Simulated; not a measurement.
## puckered SnSe monolayer: gap against applied field, fitted and tested on a withheld row

System: puckered SnSe monolayer, 2 Sn and 2 Se in the cell. Cell as run: a = 4.504, b = 4.267, c = 20.865 Å, angles 90.0, 90.0, 90.0°, 4 atoms. From the study “Puckered SnSe monolayer in a perpendicular field”.

Method: plane-wave DFT, PBE-D3(BJ), built-in PAW (set soft_1); response to a field along the normal, atoms held; PAW set soft_1. The program's warnings: xc potential rough in thin density. Semilocal functionals give gaps that are too small, and excitons are not included. The field series itself is without spin-orbit coupling.

The smaller of the gaps on the path and on the k-mesh, counted as 0 under 0.03 eV.

Computed values, one withheld:

| applied field (V/Å) | gap (eV) |
| --- | --- |
| -0.2 | 1.1446 |
| -0.1 | 1.1451 |
| 0 | 1.1452 |
| 0.1 | 1.1451 |
| 0.2 | ? |
| 0.35 | 1.1432 |

**Question.** Choose a law, fit it, and give the withheld gap (applied field = 0.2 V/Å).

**Law.** A field shifts band edges to first order where they sit on different layers and to second order through mixing, so the gap is fitted as a parabola in the field. In symbols, E_g = c0 + c1 F + c2 F², with gap in eV.

**Fit.** Least squares on 5 rows gives c0 = 1.14524, c1 = -7.3504e-5 and c2 = -0.016426.

| applied field (V/Å) | computed | fit | computed − fit |
| --- | --- | --- | --- |
| -0.2 | 1.1446 | 1.14460 | 0.00000 |
| -0.1 | 1.1451 | 1.14508 | 0.00002 |
| 0 | 1.1452 | 1.14524 | -0.00004 |
| 0.1 | 1.1451 | 1.14507 | 0.00003 |
| 0.35 | 1.1432 | 1.14320 | 0.00000 |

The linear term is -7.3e-5 eV per V/Å and the quadratic one -0.0164 eV per (V/Å)².

**Prediction.** At applied field = 0.2 V/Å the law predicts 1.14457 eV. The computed value is 1.1446 eV, within one unit of its last digit of the prediction. The row lies between fitted rows, so this is an interpolation. The miss is of the size of the rounding of the printed values.

Wall times in the study that this comes from, which may hold more runs than are used here (PBE-D3(BJ), SnSe, 4 atoms, k-mesh 10×10×1, cutoff 420 eV), all on 4 threads of Arm Neoverse V2, shared host:

| run | runs | wall time |
| --- | --- | --- |
| SCF, bands and DOS | 2 | 30 to 31 s each |
| SCF and bands | 4 | 23 s each |

[Hosts, paths, dates, database ids (printed as entryN), source tags and the programs' standing remarks are cut or masked in the printed files.]

[Maps of the electrostatic potential energy from the program leave out the sawtooth potential of an applied field or a dipole correction, so their vacuum need not be flat; planar profiles and work functions include it.]
